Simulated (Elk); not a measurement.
# SrVO3: moments or none, part 2 of 3

Aim: find out whether SrVO3 carries moments when they start parallel, and what they gain.

Elk 11.2.3 (patched build); PBE with U = 4.90 eV, J = 0.90 eV on V d; all-electron APW+lo, Dirac cores, scalar-relativistic bands.

So far. Step 2 (Run 1 (ferro +)): After 25 cycles the largest moment stands at 1.02 μB.

### Step 3. Start 2: no spin polarisation

A run without seeds gives the energy of the state without moments.

The input, elk.in:

```
tasks
  0

xctype
  20

rgkmax
  7.0

nempty
  12

swidth
  0.003

epsengy
  1e-05

maxscl
  100

lmaxi
  2

sppath
  './'

avec
  7.25824907208 0.00000000000 0.00000000000
  0.00000000000 7.25824907208 0.00000000000
  0.00000000000 0.00000000000 7.25824907208

atoms
  3
  'Sr.in'
  1
  0.5000000000 0.5000000000 0.5000000000   0.000000 0.000000 0.000000
  'V.in'
  1
  0.0000000000 0.0000000000 0.0000000000   0.000000 0.000000 0.000000
  'O.in'
  3
  0.5000000000 0.0000000000 0.0000000000   0.000000 0.000000 0.000000
  0.0000000000 0.5000000000 0.0000000000   0.000000 0.000000 0.000000
  0.0000000000 0.0000000000 0.5000000000   0.000000 0.000000 0.000000

ngridk
  6 6 6

dft+u
  1 1
  2 2 0.180072 0.033074
```

The run is started by

```
> OMP_NUM_THREADS=4 elk
```

Numbers of over 12 decimals in the logs are rounded to 6 here.

Output:

```text
Warning(gndstate): forces or DFT+U at lmaxo under 8 : 6
  [figures from our tests cut]: type lmaxo 8 and lmaxapw 10

--- INFO.OUT ---
┌─────────────────────────┐
│ Elk code version 11.2.3 │
└─────────────────────────┘

All units are atomic (Hartree, Bohr, etc.)

┌─────────────────────────────────────────────────┐
│ Ground-state run starting from atomic densities │
└─────────────────────────────────────────────────┘

Lattice vectors :
   7.258249072       0.000000000       0.000000000
   0.000000000       7.258249072       0.000000000
   0.000000000       0.000000000       7.258249072

Species : 1 (Sr)
 parameters loaded from : Sr.in
 name : strontium
 nuclear charge    :   -38.00000000
 electronic charge :    38.00000000
 atomic mass :    159721.4892
 muffin-tin radius :    2.600000000
 number of radial points in muffin-tin :   1193
 inner part over the whole radius :   0.9909106339E-02
 number on inner part of muffin-tin    :    847
 approximate nuclear radius :   0.8067967193E-04
 number of mesh points to nuclear radius :    415
 atomic positions (lattice), magnetic fields (Cartesian) :
  1 :   0.00000000  0.00000000  0.00000000    0.00000000  0.00000000  0.00000000

Species : 2 (V)
 parameters loaded from : V.in
 name : vanadium
 nuclear charge    :   -23.00000000
 electronic charge :    23.00000000
 atomic mass :    92860.67382
 muffin-tin radius :    2.045214021
 number of radial points in muffin-tin :    993
 inner part over the whole radius :   0.9928301697E-02
 number on inner part of muffin-tin    :    696
 approximate nuclear radius :   0.6897515165E-04
 number of mesh points to nuclear radius :    330
 atomic positions (lattice), magnetic fields (Cartesian) :
  1 :   0.50000000  0.50000000  0.50000000    0.00000000  0.00000000  0.00000000

Species : 3 (O)
 parameters loaded from : O.in
 name : oxygen
 nuclear charge    :   -8.000000000
 electronic charge :    8.000000000
 atomic mass :    29165.12205
 muffin-tin radius :    1.533910515
 number of radial points in muffin-tin :    593
 inner part over the whole radius :   0.9965409012E-02
 number on inner part of muffin-tin    :    406
 approximate nuclear radius :   0.5115538663E-04
 number of mesh points to nuclear radius :    175
 atomic positions (lattice), magnetic fields (Cartesian) :
  1 :   0.00000000  0.50000000  0.50000000    0.00000000  0.00000000  0.00000000
  2 :   0.50000000  0.00000000  0.50000000    0.00000000  0.00000000  0.00000000
  3 :   0.50000000  0.50000000  0.00000000    0.00000000  0.00000000  0.00000000

Total number of atoms per unit cell :    5
Total muffin-tin volume :    154.8103782
 ratio of muffin-tin to unit cell volume :   0.4048596264

Spin treatment :
 spin-unpolarised

Number of Bravais lattice symmetries :   48
Number of crystal symmetries         :   48
Crystal has inversion symmetry
Real symmetric eigensolver will be used

k-point grid :      6     6     6
k-point offset :    0.000000000       0.000000000       0.000000000
k-point set is reduced with full crystal symmetry group
Total number of k-points :       20

Muffin-tin radius times maximum |G+k| :    7.000000000
 using average radius
Maximum |G+k| for APW functions       :    3.785033636
Maximum (1/2)|G+k|²                   :    7.163239812
Maximum |G| for potential and density :    12.00000000
Constant for pseudocharge density :    8
 order of it for each species :   15  15  15
 order of it for pair densities of each species (exact exchange by exxq0 0: 15) :   15  12   5
Radial integration step length :    1

G-vector grid sizes :     28    28    28
Number of G-vectors :    11075

Maximum angular momentum used for
 APW functions            :    8
 outer part of muffin-tin :    6
 inner part of muffin-tin :    2

Number of empty states         :     60
Total number of valence states :     81
Total number of core states    :     44

Third-order local-orbitals added for an l without core states : T
Total number of local-orbitals :     50

Exchange-correlation functional :     20     0     0
 Perdew-Burke-Ernzerhof, Phys. Rev. Lett. 77, 3865 (1996)
 gradient requirement :    1
 generalised gradient approximation (GGA)

DFT+U calculation
 fully localised limit (FLL)
 see Phys. Rev. B 52, R5467 (1995)
 species : 2 (V), l = 2, U =   0.18007200, J =   0.03307400

Smearing type :    3
 Fermi-Dirac
Smearing width :   0.3000000000E-02
Effective electronic temperature (K) :    947.3250744

Mixing type :    3
 Broyden mixing, J. Phys. A: Math. Gen. 17, L317 (1984)

Kohn-Sham potential initialised from atomic data

┌──────────────────────────────┐
│ Self-consistent loop started │
└──────────────────────────────┘

┌─────────────────┐
│ Loop number : 1 │
└─────────────────┘

Energies :
 Fermi                       :     0.238365
 sum of occupied eigenvalues :     -2542.1118147290
 electron kinetic            :      4458.8829879071
 core electron kinetic       :      4279.7983864927
 Coulomb                     :     -8638.2112915198
 Coulomb potential           :     -6768.9250032837
 nuclear-nuclear             :     -615.62046887511
 electron-nuclear            :     -9290.6508511261
 Hartree                     :      1268.0600284815
 Madelung                    :     -5253.7487898779
 xc potential                :     -232.06979935233
 exchange                    :     -172.94684876466
 correlation                 :     -3.743112
 DFT+U                       :     0.17658876730246E-01
 electron entropic           :    -0.16646360380489E-02
 total energy                :     -4356.0022702190

Density of states at Fermi energy :    58.29161222
 (states/Hartree/unit cell)

Estimated indirect band gap :   0.9509406848E-03
 from k-point 5 to k-point 11
Estimated direct band gap   :   0.2628182738E-01
 at k-point 6

Charges :
 core                        :    44.00000000
 valence                     :    41.00000000
 interstitial                :    6.869117763
 muffin-tins (core leakage)
  species : 1 (Sr)
   atom 1                    :    35.89136308     (  0.2949611439E-04)
  species : 2 (V)
   atom 1                    :    19.81621728     ( -0.2053087851E-06)
  species : 3 (O)
   atom 1                    :    7.474433960     ( -0.2427958146E-07)
   atom 2                    :    7.474433960     ( -0.2427958146E-07)
   atom 3                    :    7.474433960     ( -0.2427958146E-07)
 total in muffin-tins        :    78.13088224
 total calculated charge     :    84.99946560
 total charge                :    85.00000000
 error                       :   0.5344040081E-03

[... earlier loops left out ...]

┌──────────────────┐
│ Loop number : 26 │
└──────────────────┘

Energies :
 Fermi                       :     0.336943
 sum of occupied eigenvalues :     -2532.3386219835
 electron kinetic            :      4460.2531073270
 core electron kinetic       :      4279.0204639847
 Coulomb                     :     -8638.9733352269
 Coulomb potential           :     -6763.4910765814
 nuclear-nuclear             :     -615.62046887511
 electron-nuclear            :     -9297.4571561291
 Hartree                     :      1274.1042897773
 Madelung                    :     -5257.2277969362
 xc potential                :     -229.10065272915
 exchange                    :     -172.62934072608
 correlation                 :     -3.764646
 DFT+U                       :     0.40024503517518E-01
 electron entropic           :    -0.16142372579030E-02
 total energy                :     -4355.0758043618

Density of states at Fermi energy :    56.09479336
 (states/Hartree/unit cell)

Estimated indirect band gap :   0.1606195736E-02
 from k-point 11 to k-point 5
Estimated direct band gap   :   0.4314563427E-02
 at k-point 11

Charges :
 core                        :    44.00000000
 valence                     :    41.00000000
 interstitial                :    7.328836863
 muffin-tins (core leakage)
  species : 1 (Sr)
   atom 1                    :    36.02666518     (  0.2837911495E-04)
  species : 2 (V)
   atom 1                    :    20.68622818     ( -0.2057246018E-06)
  species : 3 (O)
   atom 1                    :    6.986089924     ( -0.1718447207E-07)
   atom 2                    :    6.986089924     ( -0.1718447207E-07)
   atom 3                    :    6.986089924     ( -0.1718447207E-07)
 total in muffin-tins        :    77.67116314
 total calculated charge     :    84.99964524
 total charge                :    85.00000000
 error                       :   0.3547569974E-03

┌──────────────────────────────┐
│ Self-consistent loop stopped │
└──────────────────────────────┘

Warning : forces or DFT+U at lmaxo under 8 : 6

Wrote STATE.OUT
```

Elapsed: 70 s, on 4 threads of Arm Neoverse N1, shared host; peak memory 0.29 GiB; 4.4 min of CPU time.

Read from the output:

- density of states at the Fermi level: 2.061 states/eV/cell
- final state: non-magnetic (no spin polarisation)

It lies 243 meV a seeded atom over the first start.

### Step 4. A faulty input

An input with a fault is tried, to see how the program answers.

The input, elk.in:

```
tasks
  0

xctype
  20

rgkmax
  7.0

nempty
  12

swidth
  0.003

reducebf
  0.6

epsengy
  1e-05

maxscl
  75

lmaxi
  2

spinpol
  .true.

sppath
  './'

avec
  7.25824907208 0.00000000000 0.00000000000
  0.00000000000 7.25824907208 0.00000000000
  0.00000000000 0.00000000000 7.25824907208

atoms
  3
  'Sr.in'
  1
  0.5000000000 0.5000000000 0.5000000000   0.000000 0.000000 0.000000
  'V.in'
  1
  0.0000000000 0.0000000000 0.0000000000   0.000000 0.000000 0.000000
  'O.in'
  3
  0.5000000000 0.0000000000 0.0000000000   0.000000 0.000000 0.000000
  0.0000000000 0.5000000000 0.0000000000   0.000000 0.000000 0.000000
  0.0000000000 0.0000000000 0.5000000000   0.000000 0.000000 0.000000

ngridk
  6 6 6

dft+u
  1 1
  2 2 0.180072 0.033074
```

The run is started by

```
> OMP_NUM_THREADS=4 elk
```

Output:

```text
Warning(gndstate): forces or DFT+U at lmaxo under 8 : 6
  [figures from our tests cut]: type lmaxo 8 and lmaxapw 10

--- INFO.OUT ---
┌─────────────────────────┐
│ Elk code version 11.2.3 │
└─────────────────────────┘

All units are atomic (Hartree, Bohr, etc.)

┌─────────────────────────────────────────────────┐
│ Ground-state run starting from atomic densities │
└─────────────────────────────────────────────────┘

Lattice vectors :
   7.258249072       0.000000000       0.000000000
   0.000000000       7.258249072       0.000000000
   0.000000000       0.000000000       7.258249072

Species : 1 (Sr)
 parameters loaded from : Sr.in
 name : strontium
 nuclear charge    :   -38.00000000
 electronic charge :    38.00000000
 atomic mass :    159721.4892
 muffin-tin radius :    2.600000000
 number of radial points in muffin-tin :   1193
 inner part over the whole radius :   0.9909106339E-02
 number on inner part of muffin-tin    :    847
 approximate nuclear radius :   0.8067967193E-04
 number of mesh points to nuclear radius :    415
 atomic positions (lattice), magnetic fields (Cartesian) :
  1 :   0.00000000  0.00000000  0.00000000    0.00000000  0.00000000  0.00000000

Species : 2 (V)
 parameters loaded from : V.in
 name : vanadium
 nuclear charge    :   -23.00000000
 electronic charge :    23.00000000
 atomic mass :    92860.67382
 muffin-tin radius :    2.045214021
 number of radial points in muffin-tin :    993
 inner part over the whole radius :   0.9928301697E-02
 number on inner part of muffin-tin    :    696
 approximate nuclear radius :   0.6897515165E-04
 number of mesh points to nuclear radius :    330
 atomic positions (lattice), magnetic fields (Cartesian) :
  1 :   0.50000000  0.50000000  0.50000000    0.00000000  0.00000000  0.00000000

Species : 3 (O)
 parameters loaded from : O.in
 name : oxygen
 nuclear charge    :   -8.000000000
 electronic charge :    8.000000000
 atomic mass :    29165.12205
 muffin-tin radius :    1.533910515
 number of radial points in muffin-tin :    593
 inner part over the whole radius :   0.9965409012E-02
 number on inner part of muffin-tin    :    406
 approximate nuclear radius :   0.5115538663E-04
 number of mesh points to nuclear radius :    175
 atomic positions (lattice), magnetic fields (Cartesian) :
  1 :   0.00000000  0.50000000  0.50000000    0.00000000  0.00000000  0.00000000
  2 :   0.50000000  0.00000000  0.50000000    0.00000000  0.00000000  0.00000000
  3 :   0.50000000  0.50000000  0.00000000    0.00000000  0.00000000  0.00000000

Total number of atoms per unit cell :    5
Total muffin-tin volume :    154.8103782
 ratio of muffin-tin to unit cell volume :   0.4048596264

Spin treatment :
 spin-polarised
 global magnetic field (Cartesian) :    0.000000000       0.000000000       0.000000000
 collinear magnetisation in z-direction

Number of Bravais lattice symmetries :   48
Number of crystal symmetries         :   48
Crystal has inversion symmetry
Real symmetric eigensolver will be used

k-point grid :      6     6     6
k-point offset :    0.000000000       0.000000000       0.000000000
k-point set is reduced with full crystal symmetry group
Total number of k-points :       20

Muffin-tin radius times maximum |G+k| :    7.000000000
 using average radius
Maximum |G+k| for APW functions       :    3.785033636
Maximum (1/2)|G+k|²                   :    7.163239812
Maximum |G| for potential and density :    12.00000000
Constant for pseudocharge density :    8
 order of it for each species :   15  15  15
 order of it for pair densities of each species (exact exchange by exxq0 0: 15) :   15  12   5
Radial integration step length :    1

G-vector grid sizes :     28    28    28
Number of G-vectors :    11075

Maximum angular momentum used for
 APW functions            :    8
 outer part of muffin-tin :    6
 inner part of muffin-tin :    2

Number of empty states         :     60
Total number of valence states :    162
Total number of core states    :     44

Third-order local-orbitals added for an l without core states : T
Total number of local-orbitals :     50

Exchange-correlation functional :     20     0     0
 Perdew-Burke-Ernzerhof, Phys. Rev. Lett. 77, 3865 (1996)
 gradient requirement :    1
 generalised gradient approximation (GGA)

DFT+U calculation
 fully localised limit (FLL)
 see Phys. Rev. B 52, R5467 (1995)
 species : 2 (V), l = 2, U =   0.18007200, J =   0.03307400

Smearing type :    3
 Fermi-Dirac
Smearing width :   0.3000000000E-02
Effective electronic temperature (K) :    947.3250744

Mixing type :    3
 Broyden mixing, J. Phys. A: Math. Gen. 17, L317 (1984)

Kohn-Sham potential initialised from atomic data

┌──────────────────────────────┐
│ Self-consistent loop started │
└──────────────────────────────┘

[... earlier loops left out ...]

┌──────────────────┐
│ Loop number : 26 │
└──────────────────┘

Energies :
 Fermi                       :     0.336943
 sum of occupied eigenvalues :     -2532.3386219830
 electron kinetic            :      4460.2531073274
 core electron kinetic       :      4279.0204639846
 Coulomb                     :     -8638.9733352275
 Coulomb potential           :     -6763.4910765798
 nuclear-nuclear             :     -615.62046887511
 electron-nuclear            :     -9297.4571561318
 Hartree                     :      1274.1042897795
 Madelung                    :     -5257.2277969376
 xc potential                :     -229.10065273063
 xc effective B-field        :    -0.69297153472310E-29
 external B-field            :      0.000000
 exchange                    :     -172.62934072608
 correlation                 :     -3.764646
 DFT+U                       :     0.40024503528756E-01
 electron entropic           :    -0.16142372575336E-02
 total energy                :     -4355.0758043619
 (external B-field energy excluded from total)

Density of states at Fermi energy :    56.09479335
 (states/Hartree/unit cell)

Estimated indirect band gap :   0.1606195736E-02
 from k-point 11 to k-point 5
Estimated direct band gap   :   0.4314563427E-02
 at k-point 11

Charges :
 core                        :    44.00000000
 valence                     :    41.00000000
 interstitial                :    7.328836863
 muffin-tins (core leakage)
  species : 1 (Sr)
   atom 1                    :    36.02666518     (  0.2837911324E-04)
  species : 2 (V)
   atom 1                    :    20.68622818     ( -0.2057240973E-06)
  species : 3 (O)
   atom 1                    :    6.986089924     ( -0.1718423004E-07)
   atom 2                    :    6.986089924     ( -0.1718423004E-07)
   atom 3                    :    6.986089924     ( -0.1718423004E-07)
 total in muffin-tins        :    77.67116314
 total calculated charge     :    84.99964524
 total charge                :    85.00000000
 error                       :   0.3547569970E-03

Moments :
 interstitial                :   0.1372919034E-14
 muffin-tins
  species : 1 (Sr)
   atom 1                    :  -0.1141579577E-14
  species : 2 (V)
   atom 1                    :   0.6051273006E-14
  species : 3 (O)
   atom 1                    :  -0.1515150341E-15
   atom 2                    :  -0.1515150341E-15
   atom 3                    :  -0.1515150341E-15
 total in muffin-tins        :   0.4455148327E-14
 total moment                :   0.5828067361E-14

┌──────────────────────────────┐
│ Self-consistent loop stopped │
└──────────────────────────────┘

Warning : forces or DFT+U at lmaxo under 8 : 6

Wrote STATE.OUT
```

The job ended after 3.5 min (4 threads; peak memory 0.31 GiB; 13 min of CPU time).

The run converged, to whatever state an unseeded start reaches.

The fault in the input: no seed field for a magnet.

The largest moment is 0 μB against 1.02 μB in the first run, and the free energy lies +0.243 eV from it.

Without a seed both spins stay alike by symmetry, so no moment can form.

### Step 5. The states side by side

These are free energies at a smearing of 0.0816 eV, so its entropy term is in the differences. They are divided by the number of seeded atoms, so that cells of unlike size compare.

Orders:

| start | final state | typed order kept | energy over the lowest (meV a seeded atom) | largest sphere moment (μB) | net moment (μB a primitive cell) | DOS at the Fermi level (states/eV a primitive cell) | mesh matched | CPU time (s) |
| --- | --- | --- | --- | --- | --- | --- | --- | --- |
| ferro + | ferromagnetic | yes | 0 | 1.017 | 0.9999 | 2.198 | yes | 738.1 |
| no spin polarisation | non-magnetic | - | 243 | 0 | 0 | 2.061 | yes | 264.7 |

(Continued in part 3 of 3.)

[Logs and program files are shortened in this print: banners, set-up blocks, solver, clock and traceback lines can be left out without a mark of their own.]

[Logs are printed without paths, hosts, clocks, repeated set-up lines and the standing remarks that a program may print on its own settings, such as how far it seeks lower states.]

[Hosts, paths, dates, database ids (printed as entryN), source tags and the programs' standing remarks are cut or masked in the printed files.]

[Where a cell is said to come from a database of computed structures, the database is the Materials Project.]
